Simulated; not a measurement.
## Pulling apart: apex to apex contact, between Al (111) faces with adatoms

Wanted: the geometry, energy and conductance at each step of a pull.

Program: an electronic-structure code. Level of theory: DFT PBE, plane waves, PAW; relaxation of a junction, electrodes held but for their tips, in the first sound run; inputs show where later runs differ. Results are calculated unless marked as measured.

**1. The structure**

The cell holds 47 atoms: 47 Al. Its edges and angles: a = 8.570 Å, b = 8.570 Å, c = 16.239 Å, α = 90.0°, β = 90.0°, γ = 60.0°. Electrodes: Al (111) 3x3 face with an adatom; the apex atoms were set 2.571 Å apart. Regions: lower lead, 28 atoms (28 Al); upper lead, 19 atoms (19 Al). The structure is stacked along c, and the current runs across the ab planes.

**2. Relaxation of the scattering region, displacement 0 Å**

The electrodes' tips relax, while 45 atoms stay at the lead's spacing, so that the ends still repeat as a lead.

input.yaml

```yaml
crystal:
  lattice:
    - [8.570134188, 0.0, 0.0]
    - [4.285067094, 7.4219539206, 0.0]
    - [0.0, 0.0, 16.2394614693]
  atoms:
    - { symbol: Al, position: [0.833333333, 0.833333333, 0.0] }
    - { symbol: Al, position: [0.833333333, 0.166666667, 0.0] }
    - { symbol: Al, position: [0.833333333, 0.5, 0.0] }
    - { symbol: Al, position: [0.166666667, 0.833333333, 0.0] }
    - { symbol: Al, position: [0.166666667, 0.166666667, 0.0] }
    - { symbol: Al, position: [0.166666667, 0.5, 0.0] }
    - { symbol: Al, position: [0.5, 0.833333333, 0.0] }
    - { symbol: Al, position: [0.5, 0.166666667, 0.0] }
    - { symbol: Al, position: [0.5, 0.5, 0.0] }
    - { symbol: Al, position: [0.944444444, 0.944444444, 0.143631308] }
    - { symbol: Al, position: [0.944444444, 0.277777778, 0.143631308] }
    - { symbol: Al, position: [0.944444444, 0.611111111, 0.143631308] }
    - { symbol: Al, position: [0.277777778, 0.944444444, 0.143631308] }
    - { symbol: Al, position: [0.277777778, 0.277777778, 0.143631308] }
    - { symbol: Al, position: [0.277777778, 0.611111111, 0.143631308] }
    - { symbol: Al, position: [0.611111111, 0.944444444, 0.143631308] }
    - { symbol: Al, position: [0.611111111, 0.277777778, 0.143631308] }
    - { symbol: Al, position: [0.611111111, 0.611111111, 0.143631308] }
    - { symbol: Al, position: [0.055555556, 0.055555556, 0.287262615] }
    - { symbol: Al, position: [0.055555556, 0.388888889, 0.287262615] }
    - { symbol: Al, position: [0.055555556, 0.722222222, 0.287262615] }
    - { symbol: Al, position: [0.388888889, 0.055555556, 0.287262615] }
    - { symbol: Al, position: [0.388888889, 0.388888889, 0.287262615] }
    - { symbol: Al, position: [0.388888889, 0.722222222, 0.287262615] }
    - { symbol: Al, position: [0.722222222, 0.055555556, 0.287262615] }
    - { symbol: Al, position: [0.722222222, 0.388888889, 0.287262615] }
    - { symbol: Al, position: [0.722222222, 0.722222222, 0.287262615] }
    - { symbol: Al, position: [0.5, 0.5, 0.420839732] }
    - { symbol: Al, position: [0.5, 0.5, 0.579160268] }
    - { symbol: Al, position: [0.277777778, 0.277777778, 0.712737385] }
    - { symbol: Al, position: [0.277777778, 0.611111111, 0.712737385] }
    - { symbol: Al, position: [0.277777778, 0.944444444, 0.712737385] }
    - { symbol: Al, position: [0.611111111, 0.277777778, 0.712737385] }
    - { symbol: Al, position: [0.611111111, 0.611111111, 0.712737385] }
    - { symbol: Al, position: [0.611111111, 0.944444444, 0.712737385] }
    - { symbol: Al, position: [0.944444444, 0.277777778, 0.712737385] }
    - { symbol: Al, position: [0.944444444, 0.611111111, 0.712737385] }
    - { symbol: Al, position: [0.944444444, 0.944444444, 0.712737385] }
    - { symbol: Al, position: [0.388888889, 0.388888889, 0.856368692] }
    - { symbol: Al, position: [0.388888889, 0.722222222, 0.856368692] }
    - { symbol: Al, position: [0.388888889, 0.055555556, 0.856368692] }
    - { symbol: Al, position: [0.722222222, 0.388888889, 0.856368692] }
    - { symbol: Al, position: [0.722222222, 0.722222222, 0.856368692] }
    - { symbol: Al, position: [0.722222222, 0.055555556, 0.856368692] }
    - { symbol: Al, position: [0.055555556, 0.388888889, 0.856368692] }
    - { symbol: Al, position: [0.055555556, 0.722222222, 0.856368692] }
    - { symbol: Al, position: [0.055555556, 0.055555556, 0.856368692] }
kpoints:
  mp_grid: { grid: [2, 2, 1] }
scf:
  occupations: { method: fermi_dirac, width: 0.1 }
hamiltonian:
  xc: pbe
relax:
  constraints:
    - { sites: [0, 1, 2, 3, 4, 5, 6, 7, 8, 9, 10, 11, 12, 13, 14, 15, 16, 17, 18, 19, 20, 21, 22, 23, 24, 25, 26, 29, 30, 31, 32, 33, 34, 35, 36, 37, 38, 39, 40, 41, 42, 43, 44, 45, 46] }
  f_tol: 0.05
  max_steps: 45
```

Command:

```bash
$ dft run input.yaml --threads 16 --pin off --max-ram 61440MiB --backend cuda --events-out ev --progress --plain --runs-dir out --max-vram 78GiB
```

Numbers of over 12 decimals in the logs are rounded to 6 here.

The program printed:

```text
Engine: dft, aarch64-unknown-linux-gnu
Pseudopotentials: kind: paw
Pseudopotential: Al, paw, valence charge 3, recommended cutoff 420 eV (normal), Al.paw
Functional definition: PBE
  parameter kappa = 0.804
  parameter beta = 0.066725
  exchange = pbe_x(kappa = kappa, mu = beta*pi^2/3)
  correlation = pbe_c(beta = beta)
device memory: the entry about to start is reckoned to put 5.0 GiB on a device that reports 178.8 GiB free (of which the cap on the GPU budget leaves the run 78.0 GiB)
GPU FFT provider: cuFFT
GPU libraries: cuBLAS 13.8.1, cuFFT 12.4.0, cuSOLVER 12.3.2
GPU matrix products: emulated (plane waves: as basis.precision tells), large ones in fixed point in workspaces of 1.00 GiB
Crystal: 47 atoms, lattice volume = 1032.946 Å³
Basis set: ecut = 420 eV, 20209 PW (Γ), exchange–correlation on 120×120×240 points (8 copies of the dense FFT grid, shifted against one another)
Bands: 118, of which v1, the nominal top of the filled ones, is band 71 counted from 1 (70 counted from 0)
Symmetry: 12 space group operations
Space group: P-3m1 (ITA 164), of the structure as read, at distance tolerance 1.0e-4 Å
k-points: 2 of 4
Non-local potential: Al, projectors of the file, l = 0: 2, l = 1: 2, l = 2: 1
PAW form: soft (Blöchl's): semilocal exchange-correlation on the pseudo side does not see the compensation charge
PAW one-centre angular grid: Al, 110 points (default); XC on 64 Gauss nodes
Initial density: superposition of atomic densities (neutral atoms: chi_scale 0, normalization atom), corrected by the library's trained network
Initial wavefunctions: pseudopotential atomic-orbital guess
GPU buffer pool allocated for 432000 grid points (all kernels)
GPU transforms: local potential and band sums: pruned to the plane-wave sphere, on 60×60×120
Functional: x = pbe(κ = 0.804, μ = 0.219515), c = pbe(β = 0.066725)
SCF iter   1: F=—  HF=-25256.508825 eV  |F-HF|=—  |Δ(HF+E_count)|=         —  Δρ=2.43e-3  dr2=1.84e-1  ethr=1.77e-3  ⟨swp⟩=9.0  Hψ=1412  notcnv=0  defer=2
preconditioner: auto → LDOS  [metal: Δε(μ)=0.031 eV  Ē_g=6.358 eV  σ=0.100 eV  W_gap=0.08  n_scr=136 (ndim 8)  ℏωp=13.7 eV  f_vac=0.106  D(μ)=20.96/eV (n_scr^D=134)  β→1.0]
SCF iter   2: F=—  HF=-25256.481898 eV  |F-HF|=—  |Δ(HF+E_count)|=   2.69e-2  Δρ=1.13e-3  dr2=5.94e-2  ethr=1.30e-4  ⟨swp⟩=2.5  Hψ=403  notcnv=0  defer=8
SCF iter   3: F=—  HF=-25256.474748 eV  |F-HF|=—  |Δ(HF+E_count)|=   7.15e-3  Δρ=2.48e-4  dr2=2.72e-3  ethr=4.22e-5  ⟨swp⟩=2.0  Hψ=364  notcnv=0  defer=8
SCF iter   4: F=—  HF=-25256.474501 eV  |F-HF|=—  |Δ(HF+E_count)|=   2.46e-4  Δρ=7.57e-5  dr2=3.76e-4  ethr=1.93e-6  ⟨swp⟩=2.0  Hψ=338  notcnv=0  defer=8
iter 5 did not close the SCF: its close was put off for the readings that it lacked (scf_convergence_deferred on its scf_iter line)
SCF iter   5: F=-25256.474440 eV  HF=-25256.474463 eV  |F-HF|=2.30e-5  |Δ(HF+E_count)|=   3.82e-5  Δρ=2.54e-5  dr2=3.06e-5  ethr=2.66e-7  ⟨swp⟩=2.0  Hψ=296  notcnv=0  defer=6
SCF iter   6: F=-25256.474458 eV  HF=-25256.474464 eV  |F-HF|=5.87e-6  |Δ(HF+E_count)|=   6.25e-7  Δρ=1.07e-5  dr2=7.15e-6  ethr=2.17e-8  ⟨swp⟩=2.0  Hψ=755  notcnv=0
SCF 1 converged in 6 iterations: F = -25256.474458 eV  dr2 = 7.15e-6
  greatest PAW one-centre occupation: 0.500 electrons in one spin orbital (limit 2), on the Al atom at site 28 (counted from 0), in its partial waves of l = 0
relax step   1: F+E_penalty+E_count = -25256.47445774 eV  Δ(F+E_penalty+E_count) = +0.000e0 eV  max|allowed force component| = 1.245e-1 eV/Å  Δτ_max = 0.0000 Å  (6 SCF iters, dr2 threshold 6.25e-5 eV, accepted)
device memory: the entry about to start is reckoned to put 4.9 GiB (of the 5.0 GiB reckoned in all, the device holds 0.1 GiB already) on a device that reports 181.7 GiB free (of which the cap on the GPU budget leaves the run 77.9 GiB)
GPU FFT provider: cuFFT
GPU libraries: cuBLAS 13.8.1, cuFFT 12.4.0, cuSOLVER 12.3.2
GPU matrix products: emulated (plane waves: as basis.precision tells), large ones in fixed point in workspaces of 1.00 GiB
Initial density: handed on by an earlier stage of this run
Initial wavefunctions: those handed on with the density
GPU buffer pool allocated for 432000 grid points (all kernels)
GPU transforms: local potential and band sums: pruned to the plane-wave sphere, on 60×60×120
iter 1 solved again at ethr=3.92e-7 eV; its pass at ethr=3.10e-3 eV (dr2=5.53e-4 eV) is discarded
SCF iter   1: F=—  HF=-25256.475727 eV  |F-HF|=—  |Δ(HF+E_count)|=         —  Δρ=1.41e-4  dr2=5.99e-4  ethr=3.92e-7  ⟨swp⟩=2.0  Hψ=671  notcnv=0  defer=11
preconditioner: auto → LDOS  [metal: Δε(μ)=0.055 eV  Ē_g=6.358 eV  σ=0.100 eV  W_gap=0.14  n_scr=136 (ndim 8)  ℏωp=13.7 eV  f_vac=0.101  D(μ)=21.61/eV (n_scr^D=136)  β→1.0]
SCF iter   2: F=—  HF=-25256.475495 eV  |F-HF|=—  |Δ(HF+E_count)|=   2.32e-4  Δρ=5.91e-5  dr2=8.89e-5  ethr=3.92e-7  ⟨swp⟩=2.5  Hψ=346  notcnv=0  defer=11
SCF iter   3: F=—  HF=-25256.475617 eV  |F-HF|=—  |Δ(HF+E_count)|=   1.21e-4  Δρ=1.58e-5  dr2=9.00e-6  ethr=6.31e-8  ⟨swp⟩=2.0  Hψ=350  notcnv=0  defer=11
SCF iter   4: F=—  HF=-25256.475615 eV  |F-HF|=—  |Δ(HF+E_count)|=   1.38e-6  Δρ=4.59e-6  dr2=8.56e-7  ethr=6.38e-9  ⟨swp⟩=2.0  Hψ=364  notcnv=0  defer=11
SCF iter   5: F=-25256.475615 eV  HF=-25256.475615 eV  |F-HF|=3.49e-8  |Δ(HF+E_count)|=   1.49e-7  Δρ=1.27e-6  dr2=6.73e-8  ethr=7.09e-11  ⟨swp⟩=5.0  Hψ=806  notcnv=0
SCF 2 converged in 5 iterations: F = -25256.475615 eV  dr2 = 6.73e-8
relax step   2: F+E_penalty+E_count = -25256.47561522 eV  Δ(F+E_penalty+E_count) = -1.157e-3 eV  max|allowed force component| = 9.017e-3 eV/Å  Δτ_max = 0.0100 Å  (5 SCF iters, accepted)
SCF converged after 5 iterations
Free energy (F): -25256.475615 eV
Harris-Foulkes:  -25256.475615 eV  (|F-HF|=3.49e-8)
Internal energy: -25255.791396 eV  (E = F + TS)
E sigma→0 (E₀):  -25256.133506 eV
Entropy (-TS):   -0.684219 eV (-14.558 meV/atom)
Fermi energy:    5.029227 eV
--- Per-component energies (eV) ---
  E_band       = 109.349062
  E_kinetic    = 1034.379668
  E_local      = -4200.746070  (includes V_loc(G=0)·N_el)
  E_nonlocal   = 491.944866
  E_hartree    = 2144.322737
  E_xc         = -1846.985046
  E_vxc        = -1333.154116  (∫ρ·V_xc dr)
  E_paw        = -21964.172897  (= ΣΔE_a)
  E_vpaw       = -171.712116  (= ΣTr[D̂ρ^β])
  E_aug_tail   = -0.000103  (compensation charges beyond the density's cutoff)
  E_ewald      = -914.534551
  E_smearing   = -0.684219  (= −TS)
  E_closure    = 0.000000  (closes the sum)
  Σ components = -25256.475615   (vs F -25256.475615, Δ=0.00e0)
--- Forces (eV/Å), atoms counted from 1 ---
  atom   1  Al     0.00000000    -0.00000000     0.03250323
  atom   2  Al    -0.02331134     0.04037642     0.00000000
  atom   3  Al    -0.04662267    -0.00000000     0.00000000
  atom   4  Al     0.02331134    -0.04037642    -0.00000000
  atom   5  Al     0.00000000     0.00000000    -0.03250323
  atom   6  Al     0.04662267    -0.00000000     0.00000000
  atom   7  Al    -0.02331134    -0.04037642    -0.00000000
  atom   8  Al     0.02331134     0.04037642     0.00000000
  atom   9  Al    -0.00000000     0.00000000     0.00000000
  atom  10  Al    -0.02271342    -0.01311360     0.07051255
  atom  11  Al    -0.07971325     0.04602246     0.09551196
  atom  12  Al     0.00000000     0.02622720     0.07051255
  atom  13  Al    -0.00000000    -0.09204493     0.09551196
  atom  14  Al     0.07971325     0.04602246     0.09551196
  atom  15  Al    -0.11935705     0.06891082     0.22232582
  atom  16  Al     0.02271342    -0.01311360     0.07051255
  atom  17  Al     0.00000000    -0.13782165     0.22232582
  atom  18  Al     0.11935705     0.06891082     0.22232582
  atom  19  Al    -0.02921670    -0.01686827     0.01954661
  atom  20  Al    -0.00000000     0.03373654     0.01954661
  atom  21  Al    -0.04259323     0.02459121    -0.01826691
  atom  22  Al     0.02921670    -0.01686827     0.01954661
  atom  23  Al    -0.32610828    -0.18827870     0.07600315
  atom  24  Al    -0.00000000     0.37655740     0.07600315
  atom  25  Al     0.00000000    -0.04918242    -0.01826691
  atom  26  Al     0.32610828    -0.18827870     0.07600315
  atom  27  Al     0.04259323     0.02459121    -0.01826691
  atom  28  Al    -0.00000000     0.00000000     0.00901697
  atom  29  Al     0.00000000    -0.00000000    -0.00901697
  atom  30  Al    -0.04259323    -0.02459121     0.01826691
  atom  31  Al    -0.32610828     0.18827870    -0.07600315
  atom  32  Al    -0.00000000     0.04918242     0.01826691
  atom  33  Al    -0.00000000    -0.37655740    -0.07600315
  atom  34  Al     0.32610828     0.18827870    -0.07600315
  atom  35  Al    -0.02921670     0.01686827    -0.01954661
  atom  36  Al     0.04259323    -0.02459121     0.01826691
  atom  37  Al     0.00000000    -0.03373654    -0.01954661
  atom  38  Al     0.02921670     0.01686827    -0.01954661
  atom  39  Al    -0.11935705    -0.06891082    -0.22232582
  atom  40  Al     0.00000000     0.13782165    -0.22232582
  atom  41  Al    -0.02271342     0.01311360    -0.07051255
  atom  42  Al     0.11935705    -0.06891082    -0.22232582
  atom  43  Al    -0.07971325    -0.04602246    -0.09551196
  atom  44  Al    -0.00000000     0.09204493    -0.09551196
  atom  45  Al     0.00000000    -0.02622720    -0.07051255
  atom  46  Al     0.07971325    -0.04602246    -0.09551196
  atom  47  Al     0.02271342     0.01311360    -0.07051255
  max |Σ_I F_I| component: 7.81e-17 eV/Å
--- Relaxed structure (2 steps of the walk, 2 accepted, 0 SCFs on fresh bases) ---
  F+E_penalty+E_count = -25256.47561522 eV   max|allowed force component| = 9.017e-3 eV/Å
  atoms:
    - { symbol: Al, position: [0.833333, 0.833333, 0.0] }
    - { symbol: Al, position: [0.833333, 0.166667, 0.0] }
    - { symbol: Al, position: [0.833333, 0.500000, 0.0] }
    - { symbol: Al, position: [0.166666667, 0.833333, 0.0] }
    - { symbol: Al, position: [0.166667, 0.166667, 0.0] }
    - { symbol: Al, position: [0.166667, 0.500000, 0.0] }
    - { symbol: Al, position: [0.500000, 0.833333, 0.0] }
    - { symbol: Al, position: [0.500000, 0.166667, 0.0] }
    - { symbol: Al, position: [0.5, 0.500000, 0.0] }
    - { symbol: Al, position: [0.944444, 0.944444, 0.143631308] }
    - { symbol: Al, position: [0.944444, 0.277778, 0.143631308] }
    - { symbol: Al, position: [0.944444, 0.611111, 0.143631308] }
    - { symbol: Al, position: [0.277778, 0.944444, 0.143631308] }
    - { symbol: Al, position: [0.277778, 0.277778, 0.143631308] }
    - { symbol: Al, position: [0.277777778, 0.611111, 0.143631308] }
    - { symbol: Al, position: [0.611111, 0.944444, 0.143631308] }
    - { symbol: Al, position: [0.611111111, 0.277778, 0.143631308] }
    - { symbol: Al, position: [0.611111111, 0.611111, 0.143631308] }
    - { symbol: Al, position: [0.055556, 0.055556, 0.287262615] }
    - { symbol: Al, position: [0.055556, 0.388889, 0.287262615] }
    - { symbol: Al, position: [0.055556, 0.722222, 0.287262615] }
    - { symbol: Al, position: [0.388889, 0.055556, 0.287262615] }
    - { symbol: Al, position: [0.388889, 0.388889, 0.287262615] }
    - { symbol: Al, position: [0.388889, 0.722222, 0.287262615] }
    - { symbol: Al, position: [0.722222222, 0.055555556, 0.287262615] }
    - { symbol: Al, position: [0.722222, 0.388889, 0.287262615] }
    - { symbol: Al, position: [0.722222222, 0.722222, 0.287262615] }
    - { symbol: Al, position: [0.5, 0.500000, 0.420221] }
    - { symbol: Al, position: [0.5, 0.500000, 0.579779] }
    - { symbol: Al, position: [0.277778, 0.277778, 0.712737] }
    - { symbol: Al, position: [0.277777778, 0.611111, 0.712737] }
    - { symbol: Al, position: [0.277778, 0.944444, 0.712737] }
    - { symbol: Al, position: [0.611111111, 0.277778, 0.712737] }
    - { symbol: Al, position: [0.611111111, 0.611111, 0.712737] }
    - { symbol: Al, position: [0.611111, 0.944444, 0.712737] }
    - { symbol: Al, position: [0.944444, 0.277778, 0.712737] }
    - { symbol: Al, position: [0.944444, 0.611111, 0.712737] }
    - { symbol: Al, position: [0.944444, 0.944444, 0.712737] }
    - { symbol: Al, position: [0.388889, 0.388889, 0.856368692] }
    - { symbol: Al, position: [0.388889, 0.722222, 0.856368692] }
    - { symbol: Al, position: [0.388889, 0.055556, 0.856368692] }
    - { symbol: Al, position: [0.722222, 0.388889, 0.856368692] }
    - { symbol: Al, position: [0.722222222, 0.722222, 0.856368692] }
    - { symbol: Al, position: [0.722222222, 0.055555556, 0.856368692] }
    - { symbol: Al, position: [0.055556, 0.388889, 0.856368692] }
    - { symbol: Al, position: [0.055556, 0.722222, 0.856368692] }
    - { symbol: Al, position: [0.055556, 0.055556, 0.856368692] }
```

Elapsed: 1.9 s, on 1 × NVIDIA GB200 with 16 threads of Arm Neoverse V2, shared host; peak memory 1.2 GiB.

Relaxation path:

```tsv
step	energy less that of the first step (eV)	largest force component (eV/Å)
1	0.0000	0.1245
2	-0.0012	0.0090
```

The run keeps the 12 symmetry operations that it works with, so distortions that break them were not tested.

The atoms that moved most (Å):

```tsv
atom	dx	dy	dz	length
Al28	0.000	0.000	-0.010	0.010
Al29	0.000	0.000	0.010	0.010
```

Numbers from this step:

```yaml
energy_at_zero_smearing: -25256.1335 eV
```

The largest force component on a free atom ends at 0.009 eV/Å, under the limit of 0.05. The apex atoms end 2.59 Å apart.

(Continued in part 2 of 6.)

[Logs are printed without paths, hosts, clocks, repeated set-up lines and the standing remarks that a program may print on its own settings, such as how far it seeks lower states.]

[Hosts, paths, dates, database ids (printed as entryN), source tags and the programs' standing remarks are cut or masked in the printed files.]
